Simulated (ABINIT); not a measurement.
## MgO (Periclase): a self-consistent loop beyond G0W0, cycle by cycle

Aim: iterate the self-energy on MgO (Periclase) and follow the gap from cycle to cycle.

Calculated with ABINIT 10.8.3; PBE and many-body steps on it, plane waves.

The database entry behind the starting cell differs from later determinations by our own check (about 0.1 % long), so it need not match the best structure at ambient conditions.

## Step 1: Starting point

It takes space group Fm-3m (No. 225, cubic). Conventional cell: a = 4.217 Å, b = 4.217 Å, c = 4.217 Å, α = 90.00°, β = 90.00°, γ = 90.00°. Mg has 6 O at 2.11 Å nearest. Nearest to O lie 6 Mg at 2.11 Å. Farther neighbours and most contacts between anions are not listed.

Coordinates:

```cif
data_structure
_symmetry_space_group_name_H-M 'P 1'
_symmetry_Int_Tables_number 1
_cell_length_a 2.9819
_cell_length_b 2.9819
_cell_length_c 2.9819
_cell_angle_alpha 60.000
_cell_angle_beta 60.000
_cell_angle_gamma 60.000
_cell_volume 18.75
loop_
_atom_site_label
_atom_site_type_symbol
_atom_site_fract_x
_atom_site_fract_y
_atom_site_fract_z
_atom_site_occupancy
Mg1 Mg 0.00000 0.00000 0.00000 1
O2 O 0.50000 0.50000 0.50000 1
```

The cell and positions come from the Crystallography Open Database and are kept as given unless a step says otherwise.

## Step 2: Empty states on the mesh, 6×6×6 mesh, 154 bands

This step: ABINIT 10.8.3; DFT, PBE, plane waves, norm-conserving pseudopotentials.

The sums over transitions need many empty states on a uniform mesh; this step solves for them.

File run.abi:

```
acell 3*1.0 Angstrom
rprim 
  -0.000000000000 2.108500000000 2.108500000000
  2.108500000000 0.000000000000 2.108500000000
  2.108500000000 2.108500000000 0.000000000000
ntypat 2
znucl 12 8
natom 2
typat 1 2
xred 
  0.000000000000 0.000000000000 0.000000000000
  0.500000000000 0.500000000000 0.500000000000
pp_dirpath "pseudos"
pseudos "Mg.upf, O.upf"
ecut 38
ngkpt 6 6 6
nshiftk 1
shiftk 0 0 0
kptopt 1
chksymbreak 0
irdden 1
istwfk *1
nband 154
prtvol 0
optdriver 6
gwr_task "HDIAGO"
paral_kgb 0
occopt 1
indata_prefix "in"
outdata_prefix "out"
tmpdata_prefix "tmp"
```

Run with:

```bash
$ OMP_NUM_THREADS=1 mpirun -n 8 abinit run.abi > log
```

Output:

```text
.Version 10.8.3 of ABINIT. v10.8.2 released Aug 2026.

 Symmetries : space group Fm -3 m (#225); Bravais cF (face-center cubic)
[... echo of the input left out ...]
== DATASET  1 ==================================================================
-   mpi_nproc: 8, omp_nthreads: 1 (-1 if OMP is not activated)

--- !DatasetInfo
iteration_state: {dtset: 1, }
dimensions: {natom: 2, nkpt: 16, mband: 154, nsppol: 1, nspinor: 1, nspden: 1, mpw: 1430, }
cutoff_energies: {ecut:  38.0, pawecutdg:  -1.0, }
[...]
Direct band gap semiconductor
 Fundamental gap:     4.733 (eV)
   VBM:     4.693 (eV) at k: [ 0.0000E+00,  0.0000E+00,  0.0000E+00]
   CBM:     9.426 (eV) at k: [ 0.0000E+00,  0.0000E+00,  0.0000E+00]
 Direct gap:         4.733 (eV) at k: [ 0.0000E+00,  0.0000E+00,  0.0000E+00]

== END DATASET(S) ==============================================================
================================================================================

 -outvars: echo values of variables after computation  --------
           etotal      0.0000000000E+00
            nband         154
             nkpt          16
          spgroup         225
 [... the other variables as echoed above ...]

 Calculation completed.
```

Elapsed: 6 s, on 8 MPI ranks of Arm Neoverse V2, shared host; peak memory 1.3 GiB; 47 s of CPU time.

Numbers from this step:

- gap: 4.733 eV
- k of the valence top: 0, 0, 0
- k of the conduction bottom: 0, 0, 0
- least direct gap: 4.733 eV
- k points computed: 16
- lowest point of the top converged band, above the valence top: 202.6857 eV

On this mesh the gap is 4.733 eV.

The density comes from a self-consistent run that is not shown.

## Step 3: Screening, 6×6×6 mesh, 146 bands, screening to 261.2 eV

The RPA dielectric matrix is built and inverted for each q.

This step: RPA screening on PBE, plane waves, norm-conserving pseudopotentials.

run.abi: that of step 2 with these lines changed.

```diff
@@ -20,10 +20,11 @@
 chksymbreak 0
-irdden 1
 istwfk *1
-nband 154
-prtvol 0
-optdriver 6
-gwr_task "HDIAGO"
-paral_kgb 0
 occopt 1
+irdwfk 1
+optdriver 3
+nband 146
+ecuteps 9.6
+inclvkb 2
+awtr 1
+symchi 1
 indata_prefix "in"
```

Output:

```text
.Version 10.8.3 of ABINIT. v10.8.2 released Aug 2026.

 Symmetries : space group Fm -3 m (#225); Bravais cF (face-center cubic)
[... echo of the input left out ...]
== DATASET  1 ==================================================================
-   mpi_nproc: 8, omp_nthreads: 1 (-1 if OMP is not activated)

--- !DatasetInfo
iteration_state: {dtset: 1, }
dimensions: {natom: 2, nkpt: 16, mband: 146, nsppol: 1, nspinor: 1, nspden: 1, mpw: 1430, }
cutoff_energies: {ecut:  38.0, pawecutdg:  -1.0, }
electrons: {nelect:   1.60000000E+01, charge:   0.00000000E+00, occopt:   1.00000000E+00, tsmear:   1.00000000E-02, }

 SCREENING: Calculation of the susceptibility and dielectric matrices

 Based on a program developped by R.W. Godby, V. Olevano, G. Onida, and L. Reining.
 Incorporated in ABINIT by V. Olevano, G.-M. Rignanese, and M. Torrent.
.Using double precision arithmetic ; gwpc =  8

[... cell and pseudopotentials left out ...]
--------------------------------------------------------------------------------

 ==== K-mesh for the wavefunctions ====
 Number of points in the irreducible wedge :    16
[... list of points left out ...]
 Together with 48 symmetry operations and time-reversal symmetry
 yields   216 points in the full Brillouin Zone.

 ==== Q-mesh for the screening function ====
 Number of points in the irreducible wedge :    16
[... list of points left out ...]
 Together with 48 symmetry operations and time-reversal symmetry
 yields   216 points in the full Brillouin Zone.

 setmesh: FFT mesh size selected  =    24x   24x   24
          total number of points  =        13824

 vcoul_init : cutoff-mode = AUXILIARY_FUNCTION
 q-points for optical limit:   1
     1)      0.000010    0.000020    0.000030

- screening: taking advantage of time-reversal symmetry
- Maximum band index for partially occupied states nbvw = 8
- Remaining bands to be divided among processors   nbcw = 138
- Number of bands treated by each node ~17

 Number of electrons calculated from density =   16.0000; Expected =   16.0000
 average of density, n =  0.126466
 r_s =    1.2359
 omega_plasma =   34.3038 [eV]

 calculating chi0 at frequencies [eV] :
  1    0.000000E+00    0.000000E+00
  2    0.000000E+00    3.430377E+01

--------------------------------------------------------------------------------
  q-point number  1        q = ( 0.000000, 0.000000, 0.000000) [r.l.u.]
--------------------------------------------------------------------------------
[... chi0 elements left out ...]
 For q-point:  0.000010 0.000020 0.000030
  dielectric constant =   3.0365
  dielectric constant without local fields =   3.2583

  Average fulfillment of the sum rule on Im[epsilon] for q-point    1 :     83.57  [%]
[... wings left out ...]
  q-point number  2        q = ( 0.166667, 0.000000, 0.000000) [r.l.u.]
--------------------------------------------------------------------------------
[... chi0 elements left out ...]
  Average fulfillment of the sum rule on Im[epsilon] for q-point    2 :     95.02  [%]

 [... 14 further q-points ...]
```

Wall time 46 s (8 MPI ranks); peak memory 1.5 GiB.

This step gave:

```yaml
eps_infinity_with_local_fields_on_this_mesh_along_the_program_s_q_direction: 3.037
the_same_without_local_fields: 3.258
plasma_frequency: 34.30 eV
plane_waves_in_the_screening_matrix: 169
```

Local fields lower ε∞ by 7 %.

## Step 4: G0W0

The self-energy is evaluated for the states that the input lists, and the levels follow from it, in one-shot runs by the linearised quasiparticle equation.

This step: G0W0 on PBE, plane waves, norm-conserving pseudopotentials.

run.abi: that of step 3 with these lines changed.

```diff
@@ -23,8 +23,15 @@
 irdwfk 1
-optdriver 3
+optdriver 4
 nband 146
+gwcalctyp 0
+ecutsigx 38
+symsigma 1
+nkptgw 1
+kptgw 
+  0.0000000000 0.0000000000 0.0000000000
+bdgw 
+  6 12
 ecuteps 9.6
-inclvkb 2
-awtr 1
-symchi 1
+irdscr 1
+ppmodel 1
 indata_prefix "in"
```

Output:

```text
.Version 10.8.3 of ABINIT. v10.8.2 released Aug 2026.

 Symmetries : space group Fm -3 m (#225); Bravais cF (face-center cubic)
[... echo of the input left out ...]
== DATASET  1 ==================================================================
-   mpi_nproc: 8, omp_nthreads: 1 (-1 if OMP is not activated)

--- !DatasetInfo
iteration_state: {dtset: 1, }
dimensions: {natom: 2, nkpt: 16, mband: 146, nsppol: 1, nspinor: 1, nspden: 1, mpw: 1430, }
cutoff_energies: {ecut:  38.0, pawecutdg:  -1.0, }
electrons: {nelect:   1.60000000E+01, charge:   0.00000000E+00, occopt:   1.00000000E+00, tsmear:   1.00000000E-02, }

 SIGMA: Calculation of the GW corrections

 Based on a program developped by R.W. Godby, V. Olevano, G. Onida, and L. Reining.
 Incorporated in ABINIT by V. Olevano, G.-M. Rignanese, and M. Torrent.
.Using double precision arithmetic ; gwpc =  8

[... cell and pseudopotentials left out ...]
--------------------------------------------------------------------------------

 ==== K-mesh for the wavefunctions ====
 Number of points in the irreducible wedge :    16
[... list of points left out ...]
 Together with 48 symmetry operations and time-reversal symmetry
 yields   216 points in the full Brillouin Zone.

 ==== Q-mesh for screening function ====
 Number of points in the irreducible wedge :    16
[... list of points left out ...]
 Together with 48 symmetry operations and time-reversal symmetry
 yields   216 points in the full Brillouin Zone.

 vcoul_init : cutoff-mode = AUXILIARY_FUNCTION
 q-points for optical limit:   1
     1)      0.000010    0.000020    0.000030
 setmesh: FFT mesh size selected  =    32x   32x   32
          total number of points  =        32768

 Number of electrons calculated from density =   16.0000; Expected =   16.0000
 average of density, n =  0.126466
 r_s =    1.2359
 omega_plasma =   34.3038 [eV]

 === KS Band Gaps ===
  >>>> For spin  1
   Minimum direct gap =   4.7331 [eV], located at k-point      :   0.0000  0.0000  0.0000
   Fundamental gap    =   4.7331 [eV], Top of valence bands at :   0.0000  0.0000  0.0000
                                       Bottom of conduction at :   0.0000  0.0000  0.0000
 SIGMA fundamental parameters:
 PLASMON POLE MODEL  1
 number of plane-waves for SigmaX                 1411
 number of plane-waves for SigmaC and W            169
 number of plane-waves for wavefunctions          1411
 number of bands                                   146
 number of independent spin polarizations            1
 number of spinorial components                      1
 number of k-points in IBZ                          16
 number of q-points in IBZ                          16
 number of symmetry operations                      48
 number of k-points in BZ                          216
 number of q-points in BZ                          216
 number of frequencies for dSigma/dE                 9
 frequency step for dSigma/dE [eV]                0.25
 number of omega for Sigma on real axis              0
 max omega for Sigma on real axis  [eV]           0.00
 zcut for avoiding poles [eV]                     0.10

 EPSILON^-1 parameters (SCR file):
 dimension of the eps^-1 matrix on file            169
 dimension of the eps^-1 matrix used               169
 number of plane-waves for wavefunctions          1411
 number of bands                                   146
 number of q-points in IBZ                          16
 number of frequencies                               2
 number of real frequencies                          1
 number of imag frequencies                          1

 matrix elements of self-energy operator (all in [eV])

 Perturbative Calculation

--- !SelfEnergy_ee
iteration_state: {dtset: 1, }
kpoint     : [   0.000,    0.000,    0.000, ]
spin       : 1
KS_gap     :    4.733
QP_gap     :    7.053
Delta_QP_KS:    2.320
data: !SigmaeeData |
     Band     E0 <VxcDFT>   SigX SigC(E0)      Z dSigC/dE  Sig(E)    E-E0       E
        6   4.693 -20.107 -25.567   3.634   0.806  -0.241 -21.578  -1.471   3.222
        7   4.693 -20.107 -25.567   3.634   0.806  -0.241 -21.578  -1.471   3.222
        8   4.693 -20.107 -25.567   3.634   0.806  -0.241 -21.578  -1.471   3.222
        9   9.426 -13.453  -8.885  -3.574   0.854  -0.171 -12.604   0.849  10.275
       10  20.632  -9.568  -3.679  -4.676   0.864  -0.158  -8.520   1.048  21.680
       11  20.632  -9.568  -3.679  -4.676   0.864  -0.158  -8.520   1.048  21.680
       12  20.632  -9.568  -3.679  -4.676   0.864  -0.158  -8.520   1.048  21.680

== END DATASET(S) ==============================================================
================================================================================

 -outvars: echo values of variables after computation  --------
           etotal      0.0000000000E+00
            nband         146
             nkpt          16
          spgroup         225
 [... the other variables as echoed above ...]

 Calculation completed.
```

Elapsed: 4.3 s, on 8 MPI ranks; peak memory 1.2 GiB; 34 s of CPU time.

This step gave:

```
G0W0 gap on the points computed              : 7.053 eV
starting gap on the mesh                     : 4.733 eV
k of the valence top                         : 0, 0, 0
k of the conduction bottom                   : 0, 0, 0
Z at the valence top                         : 0.806
Z at the conduction bottom                   : 0.854
least direct G0W0 gap on the computed points : 7.053 eV
```

The gap on the mesh goes from 4.73 eV to 7.05 eV, a correction of +2.32 eV.

## Step 5: evGW0, cycle 1

This step: evGW0 on PBE, plane waves, norm-conserving pseudopotentials.

run.abi: that of step 4 with these lines changed.

```diff
@@ -25,10 +25,40 @@
 nband 146
-gwcalctyp 0
+gwcalctyp 10
 ecutsigx 38
 symsigma 1
-nkptgw 1
+nkptgw 16
 kptgw 
   0.0000000000 0.0000000000 0.0000000000
+  0.1666666667 0.0000000000 0.0000000000
+  0.3333333333 0.0000000000 0.0000000000
+  0.5000000000 0.0000000000 0.0000000000
+  0.1666666667 0.1666666667 0.0000000000
+  0.3333333333 0.1666666667 0.0000000000
+  0.5000000000 0.1666666667 0.0000000000
+  -0.3333333333 0.1666666667 0.0000000000
+  -0.1666666667 0.1666666667 0.0000000000
+  0.3333333333 0.3333333333 0.0000000000
+  0.5000000000 0.3333333333 0.0000000000
+  -0.3333333333 0.3333333333 0.0000000000
+  0.5000000000 0.5000000000 0.0000000000
+  0.5000000000 0.3333333333 0.1666666667
+  -0.3333333333 0.3333333333 0.1666666667
+  -0.3333333333 0.5000000000 0.1666666667
 bdgw 
-  6 12
+  1 15
+  1 15
+  1 15
+  1 15
+  1 15
+  1 15
+  1 15
+  1 15
+  1 15
+  1 15
+  1 15
+  1 15
+  1 15
+  1 15
+  1 15
+  1 15
 ecuteps 9.6
```

Output:

```text
.Version 10.8.3 of ABINIT. v10.8.2 released Aug 2026.

 Symmetries : space group Fm -3 m (#225); Bravais cF (face-center cubic)
[... echo of the input left out ...]
== DATASET  1 ==================================================================
-   mpi_nproc: 8, omp_nthreads: 1 (-1 if OMP is not activated)

--- !DatasetInfo
iteration_state: {dtset: 1, }
dimensions: {natom: 2, nkpt: 16, mband: 146, nsppol: 1, nspinor: 1, nspden: 1, mpw: 1430, }
cutoff_energies: {ecut:  38.0, pawecutdg:  -1.0, }
electrons: {nelect:   1.60000000E+01, charge:   0.00000000E+00, occopt:   1.00000000E+00, tsmear:   1.00000000E-02, }

 SIGMA: Calculation of the GW corrections

 Based on a program developped by R.W. Godby, V. Olevano, G. Onida, and L. Reining.
 Incorporated in ABINIT by V. Olevano, G.-M. Rignanese, and M. Torrent.
.Using double precision arithmetic ; gwpc =  8

[... cell and pseudopotentials left out ...]
--------------------------------------------------------------------------------

 ==== K-mesh for the wavefunctions ====
 Number of points in the irreducible wedge :    16
[... list of points left out ...]
 Together with 48 symmetry operations and time-reversal symmetry
 yields   216 points in the full Brillouin Zone.

 ==== Q-mesh for screening function ====
 Number of points in the irreducible wedge :    16
[... list of points left out ...]
 Together with 48 symmetry operations and time-reversal symmetry
 yields   216 points in the full Brillouin Zone.

 vcoul_init : cutoff-mode = AUXILIARY_FUNCTION
 q-points for optical limit:   1
     1)      0.000010    0.000020    0.000030
 setmesh: FFT mesh size selected  =    32x   32x   32
          total number of points  =        32768

 Number of electrons calculated from density =   16.0000; Expected =   16.0000
[...]
QP_gap     :   14.849
Delta_QP_KS:    3.028
data: !SigmaeeData |
     Band     E_DFT   <VxcDFT>   E(N-1)  <Hhartree>   SigX  SigC[E(N-1)]    Z     dSigC/dE  Sig[E(N)]  DeltaE  E(N)_pert E(N)_diago
[...]
--- !SelfEnergy_ee
iteration_state: {dtset: 1, }
kpoint     : [  -0.333,    0.500,    0.167, ]
spin       : 1
KS_gap     :   12.251
QP_gap     :   15.146
Delta_QP_KS:    2.895
data: !SigmaeeData |
     Band     E_DFT   <VxcDFT>   E(N-1)  <Hhartree>   SigX  SigC[E(N-1)]    Z     dSigC/dE  Sig[E(N)]  DeltaE  E(N)_pert E(N)_diago
[...]
14    29.445   -10.645    29.445    40.090    -3.438    -5.716     0.822    -0.217    -9.420     1.225    30.670    30.936
       15    31.106   -12.624    31.106    43.730    -5.011    -5.864     0.808    -0.238   -11.211     1.413    32.519    32.855

 New Fermi energy :        2.441610E-01 Ha ,    6.643959E+00 eV
 New Exchange energy :    -1.099677E+01 Ha ,   -2.992373E+02 eV

 === QP Band Gaps ===
  >>>> For spin  1
   Minimum direct gap =   7.5522 [eV], located at k-point      :   0.0000  0.0000  0.0000
   Fundamental gap    =   7.5522 [eV], Top of valence bands at :   0.0000  0.0000  0.0000
                                       Bottom of conduction at :   0.0000  0.0000  0.0000

 writing QP data on file : out_QPS

 Convergence of QP corrections
 >>>>> For spin  1 <<<<<
.  kptgw no:  1; Maximum DeltaE = ( -12.850   2.513) for band index:  1
.  kptgw no:  2; Maximum DeltaE = ( -15.417   1.596) for band index:  1
.  kptgw no:  3; Maximum DeltaE = ( -13.390   1.043) for band index:  1
[...]
.  kptgw no: 15; Maximum DeltaE = ( -12.731   1.178) for band index:  1
.  kptgw no: 16; Maximum DeltaE = ( -12.535   1.035) for band index:  1

== END DATASET(S) ==============================================================
================================================================================

 -outvars: echo values of variables after computation  --------
           etotal      0.0000000000E+00
            nband         146
             nkpt          16
          spgroup         225
 [... the other variables as echoed above ...]

 Calculation completed.
```

Wall time 7.1 min (8 MPI ranks); peak memory 2.2 GiB; 57 min of CPU time.

This step gave:

```
quasiparticle gap on the mesh                         : 7.552 eV
gap of the density functional on the mesh             : 4.733 eV
k of the valence top                                  : 0, 0, 0
k of the conduction bottom                            : 0, 0, 0
Z at the valence top                                  : 0.806
Z at the conduction bottom                            : 0.854
least direct quasiparticle gap on the computed points : 7.552 eV
```

Against G0W0 in ABINIT (6×6×6 mesh, 146 bands, screening to 261.2 eV, Godby-Needs plasmon pole), the gap moves by +0.499 eV. This first cycle still uses the starting levels; it takes the full correction, at all points of the mesh, and its linearised value is 7.053 eV.

## Step 6: evGW0, cycle 2

The corrected levels of the last cycle go back in.

run.abi: that of step 5 with these lines changed.

```diff
@@ -66,2 +66,3 @@
 ppmodel 1
+irdqps 1
 indata_prefix "in"
```

Output:

```text
.Version 10.8.3 of ABINIT. v10.8.2 released Aug 2026.

 Symmetries : space group Fm -3 m (#225); Bravais cF (face-center cubic)
[... echo of the input left out ...]
== DATASET  1 ==================================================================
-   mpi_nproc: 8, omp_nthreads: 1 (-1 if OMP is not activated)

--- !DatasetInfo
iteration_state: {dtset: 1, }
dimensions: {natom: 2, nkpt: 16, mband: 146, nsppol: 1, nspinor: 1, nspden: 1, mpw: 1430, }
cutoff_energies: {ecut:  38.0, pawecutdg:  -1.0, }
[...]
.  kptgw no:  3; Maximum DeltaE = (   3.980   0.052) for band index:  1
[...]
.  kptgw no: 15; Maximum DeltaE = (   4.121   0.144) for band index:  1
.  kptgw no: 16; Maximum DeltaE = (   3.327   0.073) for band index:  1

== END DATASET(S) ==============================================================
================================================================================

 -outvars: echo values of variables after computation  --------
           etotal      0.0000000000E+00
            nband         146
             nkpt          16
          spgroup         225
 [... the other variables as echoed above ...]

 Calculation completed.
```

Elapsed: 7.1 min, on 8 MPI ranks; peak memory 2.2 GiB; 57 min of CPU time.

This step gave:

```yaml
quasiparticle_gap_on_the_mesh: 7.431 eV
gap_of_the_density_functional_on_the_mesh: 4.733 eV
k_of_the_valence_top: 0, 0, 0
k_of_the_conduction_bottom: 0, 0, 0
least_direct_quasiparticle_gap_on_the_computed_points: 7.431 eV
```

Against the cycle before, the gap moves by −0.121 eV.

[end of part 1 of 3]

[Paths, hosts, dates, memory and timing lines, banners, echoed tables and standing remarks are left out of the program output.]

[Logs are printed without paths, hosts, clocks, repeated set-up lines and the standing remarks that a program may print on its own settings, such as how far it seeks lower states.]

[Runs of the session that timed out or met a known fault of the program may be left out.]

[Hosts, paths, dates, database ids (printed as entryN), source tags and the programs' standing remarks are cut or masked in the printed files.]

[G0W0 gaps are taken among the corrected bands and points alone; a level outside them can change the order at an edge.]

[Where the unnamed code stands beside ABINIT at settings called matched, ABINIT's density can come from a denser mesh and the files from another edition; pairs whose starting gaps differed by over 0.03 eV were left out, so agreement reads better than it is.]
